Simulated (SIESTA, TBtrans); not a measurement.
**Transport through 5 atomic layers of Ge(001), Ge-terminated, between Fe(100) leads (relaxed at zero bias, lead layers held)**

Aim: how much does the transmission of 5 atomic layers of Ge(001), Ge-terminated, between Fe(100) leads (relaxed at zero bias, lead layers held) hang on the level of theory, and what does each level cost? The current runs along the third cell vector; the first and last atoms are layers of the leads.

Main program and level: SIESTA 5.4.2 and TBtrans 5.4.2; PBE, numerical atomic orbitals (DZP), PseudoDojo norm-conserving files converted to PSML; other levels are named step by step, in the first sound run; inputs show where later runs differ.

## Step 1: Set-up

The cell holds 39 atoms: 34 Fe and 5 Ge. Its edges and angles: a = 4.002 Å, b = 4.002 Å, c = 31.810 Å, α = 90.0°, β = 90.0°, γ = 90.0°. Regions: left electrode layer, 12 atoms (12 Fe); scattering region, 15 atoms (10 Fe and 5 Ge); right electrode layer, 12 atoms (12 Fe). The structure's axis is c.

## Step 2: Relaxing the channel

Contact distances set the coupling to the leads, so they are relaxed before any transport step; the lead layers are held so that they stay copies of the electrode cell.

Contents of RELAX.fdf:

```
SystemLabel RELAX
NumberOfAtoms 39
NumberOfSpecies 2
%block ChemicalSpeciesLabel
  1 26 Fe
  2 32 Ge
%endblock ChemicalSpeciesLabel
LatticeConstant 1.0 Ang
%block LatticeVectors
  4.002224 0.000000 0.000000
  0.000000 4.002224 0.000000
  0.000000 0.000000 31.809970
%endblock LatticeVectors
AtomicCoordinatesFormat Ang
%block AtomicCoordinatesAndAtomicSpecies
  0.000000 0.000000 0.707500 1
  2.001112 2.001112 0.707500 1
  2.001112 0.000000 2.122500 1
  0.000000 2.001112 2.122500 1
  0.000000 0.000000 3.537500 1
  2.001112 2.001112 3.537500 1
  2.001112 0.000000 4.952500 1
  0.000000 2.001112 4.952500 1
  0.000000 0.000000 6.367500 1
  2.001112 2.001112 6.367500 1
  2.001112 0.000000 7.782500 1
  0.000000 2.001112 7.782500 1
  0.000000 0.000000 9.197500 1
  2.001112 2.001112 9.197500 1
  2.001112 0.000000 10.612500 1
  0.000000 2.001112 10.612500 1
  0.000000 0.000000 12.272485 2
  2.001112 0.000000 13.734985 2
  2.001112 2.001112 15.197485 2
  0.000000 2.001112 16.659985 2
  0.000000 0.000000 18.122485 2
  2.001112 0.000000 19.782470 1
  0.000000 2.001112 19.782470 1
  0.000000 0.000000 21.197470 1
  2.001112 2.001112 21.197470 1
  2.001112 0.000000 22.612470 1
  0.000000 2.001112 22.612470 1
  0.000000 0.000000 24.027470 1
  2.001112 2.001112 24.027470 1
  2.001112 0.000000 25.442470 1
  0.000000 2.001112 25.442470 1
  0.000000 0.000000 26.857470 1
  2.001112 2.001112 26.857470 1
  2.001112 0.000000 28.272470 1
  0.000000 2.001112 28.272470 1
  0.000000 0.000000 29.687470 1
  2.001112 2.001112 29.687470 1
  2.001112 0.000000 31.102470 1
  0.000000 2.001112 31.102470 1
%endblock AtomicCoordinatesAndAtomicSpecies
%block DM.InitSpin
  1 2.50
  2 2.50
  3 2.50
  4 2.50
  5 2.50
  6 2.50
  7 2.50
  8 2.50
  9 2.50
  10 2.50
  11 2.50
  12 2.50
  13 2.50
  14 2.50
  15 2.50
  16 2.50
  22 2.50
  23 2.50
  24 2.50
  25 2.50
  26 2.50
  27 2.50
  28 2.50
  29 2.50
  30 2.50
  31 2.50
  32 2.50
  33 2.50
  34 2.50
  35 2.50
  36 2.50
  37 2.50
  38 2.50
  39 2.50
%endblock DM.InitSpin
XC.Functional GGA
XC.Authors PBE
PAO.BasisSize DZP
PAO.EnergyShift 0.01 Ry
PAO.SplitNorm 0.15
Mesh.Cutoff 200 Ry
ElectronicTemperature 1200 K
Spin polarized
MaxSCFIterations 100
SCF.MustConverge false
SCF.DM.Tolerance 0.001
SCF.H.Tolerance 0.01 eV
SCF.Mixer.Method Pulay
SCF.Mixer.Weight 0.1
SCF.Mixer.History 8
WriteMullikenPop 1
%block kgrid.MonkhorstPack
  3 0 0 0.0
  0 3 0 0.0
  0 0 1 0.0
%endblock kgrid.MonkhorstPack
MD.TypeOfRun Broyden
MD.Steps 14
MD.MaxForceTol 0.1 eV/Ang
MD.MaxDispl 0.15 Ang
Geometry.Must.Converge false
WriteForces true
WriteMDXmol true
%block Geometry.Constraints
  atom [1 -- 12]
  atom [28 -- 39]
%endblock Geometry.Constraints
```

Run with:

```
> OMP_NUM_THREADS=1 mpirun -n 8 siesta RELAX.fdf > relax.out
```

Output:

```text
[set-up: chosen lines alone; mixer, timer, moment and ruler lines and repeats of a warning are left out throughout]
                           *  WELCOME TO SIESTA  *
reinit: Reading from file RELAX.fdf
reinit: System Label: RELAX
Semicore shell(s) with  8 electrons included in the valence for Fe
Semicore shell(s) with 10 electrons included in the valence for Ge
%block PAO.Basis                 # Define Basis set
# WARNING: This information might be incomplete!
Fe                    5                    # Species label, number of l-shells
 n=3   0   1                         # n, l, Nzeta
   2.379
   1.000
 n=4   0   2                         # n, l, Nzeta
   6.575      4.796
   1.000      1.000
 n=3   1   1                         # n, l, Nzeta
   2.635
   1.000
 n=4   1   1                         # n, l, Nzeta
   6.575
   1.000
 n=3   2   2                         # n, l, Nzeta
   4.098      2.575
   1.000      1.000
Ge                    4                    # Species label, number of l-shells
 n=4   0   2                         # n, l, Nzeta
   5.264      3.748
   1.000      1.000
 n=4   1   2                         # n, l, Nzeta
   6.996      5.083
   1.000      1.000
 n=3   2   1                         # n, l, Nzeta
   2.782
   1.000
 n=4   2   1                         # n, l, Nzeta
   6.996
   1.000
%endblock PAO.Basis
siesta: System type = bulk
initatomlists: Number of atoms, orbitals, and projectors:     39   736   702
redata: Spin configuration                          = collinear
redata: Mesh Cutoff                                 =   200.0000 Ry
redata: Max. number of SCF Iter                     =      100
Total number of electrons:   614.000000
siesta: k-grid: Number of k-points = 5
  [ 1 -- 12 ]
  [ 28 -- 39 ]
                        Begin Broyden opt. move =      0
Attempting to read DM from file... Failed...
InitMesh: MESH = 36 x 36 x 288 = 373248
InitMesh: Mesh cutoff (required, used) =   200.000   223.617 Ry
[...]
iscf     Eharris(eV)        E_KS(eV)     FreeEng(eV)     dDmax    Ef(eV) dHmax(eV)
   scf:    1  -127436.330284  -127900.201383  -127901.526730  0.482176 -2.255091 48.681462
   scf:    2   -65207.533063  -107521.251173  -107523.272691  0.737380 -3.678128893.503241
   scf:    3  -112034.439536  -126202.386620  -126204.017487  0.760390 -3.183768296.327825
   scf:    4  -127585.528478  -127671.917154  -127673.184250  0.332738 -3.197897 80.228214
   scf:    5  -128050.825178  -128024.221299  -128025.432856  0.245574 -3.335918 24.655131
   scf:    6  -127817.801173  -127973.110333  -127974.305967  0.118476 -3.378149 58.395190
   scf:    7  -127968.802566  -128029.656503  -128030.779463  0.236454 -3.674737 31.327316
   scf:    8  -127978.004970  -128029.993843  -128031.134834  0.126540 -4.233343 42.029839
   scf:    9  -128053.330377  -128058.097794  -128059.260996  0.085744 -4.377032 20.280876
   scf:   10  -128058.867856  -128068.958788  -128070.176484  0.078114 -4.290690  4.413734
   scf:   11  -128060.586220  -128068.345237  -128069.515977  0.062116 -4.359772 10.041373
   scf:   12  -128041.049818  -128063.832248  -128065.019537  0.047303 -4.397094 20.052236
[... 151 or more further cycles, with the geometry moves between them ...]
   scf:   15  -128072.597151  -128072.597172  -128073.710051  0.000156 -4.423425  0.021689
   scf:   16  -128072.597103  -128072.597145  -128073.710052  0.000107 -4.423466  0.030141
   scf:   17  -128072.597211  -128072.597191  -128073.710060  0.000095 -4.423505  0.017863
   scf:   18  -128072.597086  -128072.597159  -128073.710073  0.000299 -4.423569  0.022505
   scf:   19  -128072.597124  -128072.597151  -128073.710080  0.000103 -4.423569  0.017598
   scf:   20  -128072.597158  -128072.597155  -128073.710083  0.000022 -4.423579  0.015384
   scf:   21  -128072.597163  -128072.597160  -128073.710073  0.000161 -4.423524  0.015832
   scf:   22  -128072.597191  -128072.597177  -128073.710081  0.000122 -4.423577  0.011535
   scf:   23  -128072.597082  -128072.597138  -128073.710078  0.000137 -4.423603  0.022918
   scf:   24  -128072.597177  -128072.597164  -128073.710090  0.000112 -4.423639  0.010387
   scf:   25  -128072.597131  -128072.597147  -128073.710095  0.000226 -4.423725  0.010600
   scf:   26  -128072.597124  -128072.597136  -128073.710103  0.000316 -4.423845  0.006336
SCF Convergence by DM+H criterion
max |DM_out - DM_in|         :     0.0003164761
max |H_out - H_in|      (eV) :     0.0063358520
SCF cycle converged after 26 iterations
[...]
siesta: E_KS(eV) =          -128072.5971
[...]
Max    0.059506    constrained
[...]
[... cut ...]
[...]
outcoor: Relaxed atomic coordinates (Ang):
[...]
siesta: Final energy (eV):
siesta:  Band Struct. =  -21346.259032
siesta:       Kinetic =   62461.482928
siesta:       Hartree =  129460.388528
siesta:         Edftu =       0.000000
siesta:       Eso     =       0.000000
siesta:    Ext. field =       0.000000
siesta:         Exch. =  -18382.289255
siesta:         Corr. =   -1048.824588
siesta:     Bulk bias =       0.000000
siesta:   Exch.-corr. =  -19431.113844
siesta:  Ion-electron = -324219.348863
siesta:       Ion-ion =   23655.994115
siesta:       Ekinion =       0.000000
siesta: D3 dispersion =       0.000000
siesta:         Total = -128072.597136
siesta:         Fermi =      -4.423845
[...]
WARNING: BASIS_ENTHALPY and BASIS_HARRIS_ENTHALPY files are deprecated. They will be removed in future releases.
[...]
Job completed
Job completed
```

It took 53 min on 8 MPI ranks of Arm Neoverse N1, shared host; peak memory 1.9 GiB.

Step by step:

| step | energy less that of the first step (eV) |
| --- | --- |
| 1 | 0.0000 |
| 2 | -0.0987 |
| 3 | -0.2573 |
| 4 | -0.2720 |
| 5 | -0.2933 |
| 6 | -0.3146 |
| 7 | -0.3153 |
| 8 | -0.3154 |
| 9 | -0.3251 |
| 10 | -0.3379 |
| 11 | -0.3333 |
| 12 | -0.3338 |
| 13 | -0.3366 |
| 14 | -0.3354 |

The atoms that moved most (Å):

| atom | dx | dy | dz | length |
| --- | --- | --- | --- | --- |
| Ge21 | 0.000 | 0.000 | 0.253 | 0.253 |
| Ge17 | 0.000 | 0.000 | -0.247 | 0.247 |
| Ge20 | 0.000 | 0.000 | 0.045 | 0.045 |
| Ge18 | 0.000 | 0.000 | -0.043 | 0.043 |
| Fe23 | 0.000 | 0.000 | 0.037 | 0.037 |
| Fe22 | 0.000 | 0.000 | 0.036 | 0.036 |
| Fe16 | 0.000 | 0.000 | -0.030 | 0.030 |
| Fe15 | 0.000 | 0.000 | -0.029 | 0.029 |

The relaxed structure:

```xyz
39
Lattice="4.0022 0.0000 0.0000 0.0000 4.0022 0.0000 0.0000 0.0000 31.8100" Properties=species:S:1:pos:R:3 pbc="T T T"
Fe    0.0000    0.0000    0.7075
Fe    2.0011    2.0011    0.7075
Fe    2.0011    0.0000    2.1225
Fe    0.0000    2.0011    2.1225
Fe    0.0000    0.0000    3.5375
Fe    2.0011    2.0011    3.5375
Fe    2.0011    0.0000    4.9525
Fe    0.0000    2.0011    4.9525
Fe    0.0000    0.0000    6.3675
Fe    2.0011    2.0011    6.3675
Fe    2.0011    0.0000    7.7825
Fe    0.0000    2.0011    7.7825
Fe    0.0000    0.0000    9.1836
Fe    2.0011    2.0011    9.1854
Fe    2.0011    0.0000   10.5830
Fe    0.0000    2.0011   10.5826
Ge    0.0000    0.0000   12.0256
Ge    2.0011    0.0000   13.6920
Ge    2.0011    2.0011   15.1985
Ge    0.0000    2.0011   16.7048
Ge    0.0000    0.0000   18.3755
Fe    2.0011    0.0000   19.8186
Fe    0.0000    2.0011   19.8195
Fe    0.0000    0.0000   21.2205
Fe    2.0011    2.0011   21.2194
Fe    2.0011    0.0000   22.6241
Fe    0.0000    2.0011   22.6262
Fe    0.0000    0.0000   24.0275
Fe    2.0011    2.0011   24.0275
Fe    2.0011    0.0000   25.4425
Fe    0.0000    2.0011   25.4425
Fe    0.0000    0.0000   26.8575
Fe    2.0011    2.0011   26.8575
Fe    2.0011    0.0000   28.2725
Fe    0.0000    2.0011   28.2725
Fe    0.0000    0.0000   29.6875
Fe    2.0011    2.0011   29.6875
Fe    2.0011    0.0000   31.1025
Fe    0.0000    2.0011   31.1025
```

Numbers from this step:

```yaml
free_energy: -128073.7101 eV
fermi_energy: -4.424 eV
orbitals: 736
largest_force_component_on_a_free_atom: 0.05951 eV/Å
geometry_steps: 15
```

Mulliken moment by element, in μB:

| element | atoms | mean | spread (r.m.s.) | least | largest |
| --- | --- | --- | --- | --- | --- |
| Fe | 34 | 2.27 | 0.10 | 2.21 | 2.53 |
| Ge | 5 | -0.07 | 0.12 | -0.22 | 0.03 |

The atoms farthest from the mean of their element:

| atom | x, y, z (Å) | Mulliken moment (μB) |
| --- | --- | --- |
| Fe23 | 0.00, 2.00, 19.82 | 2.53 |
| Fe15 | 2.00, 0.00, 10.58 | 2.53 |
| Fe22 | 2.00, 0.00, 19.82 | 2.53 |
| Fe16 | 0.00, 2.00, 10.58 | 2.52 |
| Ge17 | 0.00, 0.00, 12.03 | -0.22 |
| Ge21 | 0.00, 0.00, 18.38 | -0.22 |
| Ge20 | 0.00, 2.00, 16.70 | 0.03 |
| Ge18 | 2.00, 0.00, 13.69 | 0.03 |

The path lists 14 of the run's 15 geometries; the energy of the last one is missing from the table. From the first geometry to the last the energy changes by -0.339 eV.

## Step 3: One principal layer of the lead

This step: PBE, numerical atomic orbitals (DZP), PseudoDojo norm-conserving files converted to PSML; periodic bulk run (SIESTA 5.4.2).

System of this step: principal layer of the lead. The cell holds 12 atoms: 12 Fe. Cell: a = 4.002 Å, b = 4.002 Å, c = 8.490 Å, α = 90.0°, β = 90.0°, γ = 90.0°. The structure's axis is c.

The half-infinite leads enter through self-energies, which come from the Hamiltonian of one bulk principal layer. This run also gives the lead's Fermi level, to which the junction is matched.

Contents of ELEC.fdf:

```
SystemLabel ELEC
NumberOfAtoms 12
NumberOfSpecies 2
%block ChemicalSpeciesLabel
  1 26 Fe
  2 32 Ge
%endblock ChemicalSpeciesLabel
LatticeConstant 1.0 Ang
%block LatticeVectors
  4.002224 0.000000 0.000000
  0.000000 4.002224 0.000000
  0.000000 0.000000 8.490000
%endblock LatticeVectors
AtomicCoordinatesFormat Ang
%block AtomicCoordinatesAndAtomicSpecies
  0.000000 0.000000 0.707500 1
  2.001112 2.001112 0.707500 1
  2.001112 0.000000 2.122500 1
  0.000000 2.001112 2.122500 1
  0.000000 0.000000 3.537500 1
  2.001112 2.001112 3.537500 1
  2.001112 0.000000 4.952500 1
  0.000000 2.001112 4.952500 1
  0.000000 0.000000 6.367500 1
  2.001112 2.001112 6.367500 1
  2.001112 0.000000 7.782500 1
  0.000000 2.001112 7.782500 1
%endblock AtomicCoordinatesAndAtomicSpecies
%block DM.InitSpin
  1 2.50
  2 2.50
  3 2.50
  4 2.50
  5 2.50
  6 2.50
  7 2.50
  8 2.50
  9 2.50
  10 2.50
  11 2.50
  12 2.50
%endblock DM.InitSpin
XC.Functional GGA
XC.Authors PBE
PAO.BasisSize DZP
PAO.EnergyShift 0.01 Ry
PAO.SplitNorm 0.15
Mesh.Cutoff 300 Ry
ElectronicTemperature 300 K
Spin polarized
MaxSCFIterations 200
SCF.MustConverge true
SCF.DM.Tolerance 0.0001
SCF.H.Tolerance 0.001 eV
SCF.Mixer.Method Pulay
SCF.Mixer.Weight 0.05
SCF.Mixer.History 10
WriteMullikenPop 1
%block kgrid.MonkhorstPack
  6 0 0 0.0
  0 6 0 0.0
  0 0 12 0.0
%endblock kgrid.MonkhorstPack
Diag.ParallelOverK true
TS.HS.Save true
TS.DE.Save true
```

Run with:

```
> OMP_NUM_THREADS=1 mpirun -n 8 siesta ELEC.fdf > periodic.lead.out
```

Output:

```text
[set-up: chosen lines alone; mixer, timer, moment and ruler lines and repeats of a warning are left out throughout]
                           *  WELCOME TO SIESTA  *
reinit: Reading from file ELEC.fdf
reinit: System Label: ELEC
Semicore shell(s) with  8 electrons included in the valence for Fe
Semicore shell(s) with 10 electrons included in the valence for Ge
%block PAO.Basis                 # Define Basis set
# WARNING: This information might be incomplete!
Fe                    5                    # Species label, number of l-shells
 n=3   0   1                         # n, l, Nzeta
   2.379
   1.000
 n=4   0   2                         # n, l, Nzeta
   6.575      4.796
   1.000      1.000
 n=3   1   1                         # n, l, Nzeta
   2.635
   1.000
 n=4   1   1                         # n, l, Nzeta
   6.575
   1.000
 n=3   2   2                         # n, l, Nzeta
   4.098      2.575
   1.000      1.000
Ge                    4                    # Species label, number of l-shells
 n=4   0   2                         # n, l, Nzeta
   5.264      3.748
   1.000      1.000
 n=4   1   2                         # n, l, Nzeta
   6.996      5.083
   1.000      1.000
 n=3   2   1                         # n, l, Nzeta
   2.782
   1.000
 n=4   2   1                         # n, l, Nzeta
   6.996
   1.000
%endblock PAO.Basis
siesta: System type = bulk
initatomlists: Number of atoms, orbitals, and projectors:     12   228   216
redata: Spin configuration                          = collinear
redata: Mesh Cutoff                                 =   300.0000 Ry
redata: Max. number of SCF Iter                     =      200
Total number of electrons:   192.000000
siesta: k-grid: Number of k-points = 240
Attempting to read DM from file... Failed...
InitMesh: MESH = 48 x 48 x 90 = 207360
InitMesh: Mesh cutoff (required, used) =   300.000   310.579 Ry
[...]
iscf     Eharris(eV)        E_KS(eV)     FreeEng(eV)     dDmax    Ef(eV) dHmax(eV)
   scf:    1   -40762.544081   -40880.024378   -40880.044632  0.476483 -2.216763 11.382260
   scf:    2   -40898.019531   -40889.247232   -40889.270209  0.043754 -2.578233  9.795123
   scf:    3   -40921.510044   -40915.604597   -40915.634112  0.238028 -4.828814  0.719027
   scf:    4   -40915.301884   -40915.642905   -40915.673283  0.023553 -4.565821  0.839085
   scf:    5   -40916.151918   -40915.890375   -40915.919462  0.038022 -4.657958  0.258410
   scf:    6   -40915.930461   -40915.914715   -40915.943966  0.004598 -4.704179  0.086423
   scf:    7   -40915.912724   -40915.917021   -40915.946484  0.008987 -4.748558  0.094943
   scf:    8   -40915.920448   -40915.919675   -40915.948928  0.001899 -4.727437  0.006093
   scf:    9   -40915.919744   -40915.919717   -40915.948949  0.000374 -4.728399  0.003356
   scf:   10   -40915.919711   -40915.919714   -40915.948948  0.000023 -4.728473  0.003534
   scf:   11   -40915.919717   -40915.919715   -40915.948949  0.000012 -4.728468  0.003492
   scf:   12   -40915.919753   -40915.919735   -40915.948951  0.000126 -4.727093  0.000810
mix: Pulay -- inversion failed, > SVD [rank/size] 7 / 9
   scf:   13   -40915.919733   -40915.919734   -40915.948951  0.000009 -4.727110  0.000733
SCF Convergence by DM+H criterion
max |DM_out - DM_in|         :     0.0000090428
max |H_out - H_in|      (eV) :     0.0007326955
SCF cycle converged after 13 iterations
[...]
siesta: E_KS(eV) =           -40915.9197
[...]
Max    0.000000    constrained
[...]
siesta: Final energy (eV):
siesta:  Band Struct. =   -6998.887456
siesta:       Kinetic =   18810.430183
siesta:       Hartree =    9997.167216
siesta:         Edftu =       0.000000
siesta:       Eso     =       0.000000
siesta:    Ext. field =       0.000000
siesta:         Exch. =   -5493.551747
siesta:         Corr. =    -315.207046
siesta:     Bulk bias =       0.000000
siesta:   Exch.-corr. =   -5808.758793
siesta:  Ion-electron =  -39971.668689
siesta:       Ion-ion =  -23943.089651
siesta:       Ekinion =       0.000000
siesta: D3 dispersion =       0.000000
siesta:         Total =  -40915.919734
siesta:         Fermi =      -4.727110
[...]
WARNING: BASIS_ENTHALPY and BASIS_HARRIS_ENTHALPY files are deprecated. They will be removed in future releases.
[...]
Mulliken Atomic Populations:
Atom #   charge [q] valence [e]      Sz [e]  Species
     1     0.000000   16.000000    2.223468  Fe
     2     0.000000   16.000000    2.223468  Fe
     3     0.000000   16.000000    2.223468  Fe
     4    -0.000000   16.000000    2.223468  Fe
     5     0.000000   16.000000    2.223468  Fe
     6    -0.000000   16.000000    2.223468  Fe
     7     0.000000   16.000000    2.223468  Fe
     8    -0.000000   16.000000    2.223468  Fe
     9     0.000000   16.000000    2.223468  Fe
    10    -0.000000   16.000000    2.223468  Fe
    11    -0.000000   16.000000    2.223468  Fe
    12    -0.000000   16.000000    2.223468  Fe
-------------------------------------------
 Total    -0.000000               26.681613
[...]
Job completed
Job completed
```

The job ended after 89 s (8 MPI ranks; peak memory 1.6 GiB).

This step gave:

```
free energy                                    : -40915.9490 eV
Fermi energy                                   : -4.727 eV
orbitals                                       : 228
largest coupling past the next principal layer : 0 eV
```

Mulliken moment by atom:

| atom | Mulliken moment (μB) |
| --- | --- |
| Fe1 | 2.22 |
| Fe2 | 2.22 |
| Fe3 | 2.22 |
| Fe4 | 2.22 |
| Fe5 | 2.22 |
| Fe6 | 2.22 |
| Fe7 | 2.22 |
| Fe8 | 2.22 |
| Fe9 | 2.22 |
| Fe10 | 2.22 |
| Fe11 | 2.22 |
| Fe12 | 2.22 |

SIESTA lists orbital radii in bohr. The longest on the lead's atoms, 6.58 bohr, is 3.48 Å, so two such orbitals overlap up to 6.96 Å; the nearest atoms of layers two apart are 10.11 Å apart. The projectors of the pseudopotentials let the Hamiltonian reach a little farther than the overlap.

The open system couples each principal layer to its neighbours alone. The stored Hamiltonian has no element past the next layer.

(Part 1 of 4 ends here.)

[Logs are printed without paths, hosts, clocks, repeated set-up lines and the standing remarks that a program may print on its own settings, such as how far it seeks lower states.]

[Hosts, paths, dates, database ids (printed as entryN), source tags and the programs' standing remarks are cut or masked in the printed files.]

[The hand estimate by Mott's formula is printed only where it lies within 25 % of the full integral.]
